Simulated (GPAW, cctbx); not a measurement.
## By hand: from a DFT structure factor to an extinction distance in CaHg2

CaHg2, P6/mmm (no. 191), a = 5.0463 Å, b = 5.0463 Å, c = 3.5116 Å, α = 90.00°, β = 90.00°, γ = 120.00°.

| atom | mult. | x | y | z |
| --- | --- | --- | --- | --- |
| Hg1 | 2 | 1/3 | 2/3 | 1/2 |
| Ca1 | 1 | 0 | 0 | 0 |

The structure was built from the AlB2 structure type, with a starting volume within about 10 % of a database entry's, and then relaxed; it need not be the stable form.

A DFT run (GPAW, PBE, 450 eV, 7×5×5 k-points (along the axes of the calculation cell), Fermi–Dirac width 0.1 eV) gives the static X-ray structure factor of 100 as 57.950 e for the conventional cell; superposed free atoms give 58.097 e. **Problem.** Find the Fourier component V of the crystal potential and the two-beam extinction distance at 200 kV in both cases.

**1. Geometry**

The cell volume is Ω = 77.44 Å³ and d(100) = 4.3702 Å, so g = 1/d = 0.2288 Å⁻¹.

**2. The nuclei**

Electrons feel nuclei as well as electrons, so the nuclear charges are summed with the same phases.

Phase sums Σ exp(2πi h·x), turned so that the total is real and positive: Hg +1.000, Ca -1.000. Then F_Z = 80 × (+1.000) + 20 × (-1.000) = 60.00 e. The electron term has the same sign for this reflection.

**3. Mott–Bethe**

Poisson's equation, term by term, gives V = (e/4πε₀)(F_Z − F)/(πΩg²), with e/4πε₀ = 14.3996 V Å.

The prefactor is 14.3996 × 4.3702²/(π × 77.44) = 1.13037 V per electron. Free atoms: (60.00 − 58.097) × 1.13037 = 2.151 V. Crystal: (60.00 − 57.950) × 1.13037 = 2.317 V. F changes by -0.25 % and V by +7.7 %: the same 0.15 e is measured against F_Z − F = 1.9 e in place of F = 58.1 e.

**4. Extinction distance**

In the two-beam case ξ = 1/(λU) with U = 2γm₀eV/h², that is ξ = 150.41 V Å²/(γλV).

At 200 kV, λ = 0.02508 Å and γ = 1.3914. Free atoms: ξ = 2004 Å. Crystal: ξ = 1860 Å. The thickness fringes go as sin²(πt/ξ), so the two patterns slip by a quarter of a period when t|1/ξ₁ − 1/ξ₀| = 1/4, at t ≈ 649 nm. Thermal motion, absorption and many-beam coupling, left out here, change a real pattern.

**5. Answer**

V(100) is 2.32 V against 2.15 V, and ξ is 1860 against 2004 Å. Limits: static atoms, two beams.

Measured cost of the runs behind these results (CaHg2), all on 1 thread of Intel Xeon at 2.80GHz (Skylake/Cascade Lake), shared host:

| program | run | level | atoms | k-mesh | cutoff | wall time |
| --- | --- | --- | --- | --- | --- | --- |
| GPAW | relaxation | PBE | 3 | 5×5×4 | 570 eV | 7 min |
| GPAW | SCF and density | PBE | 3 | 7×5×5 | 450 eV | 25 s |
| cctbx | structure factors | – | – | – | – | 0.32 s |

Each time is that of one step. Some steps read the files of earlier runs, which need not all be listed here.
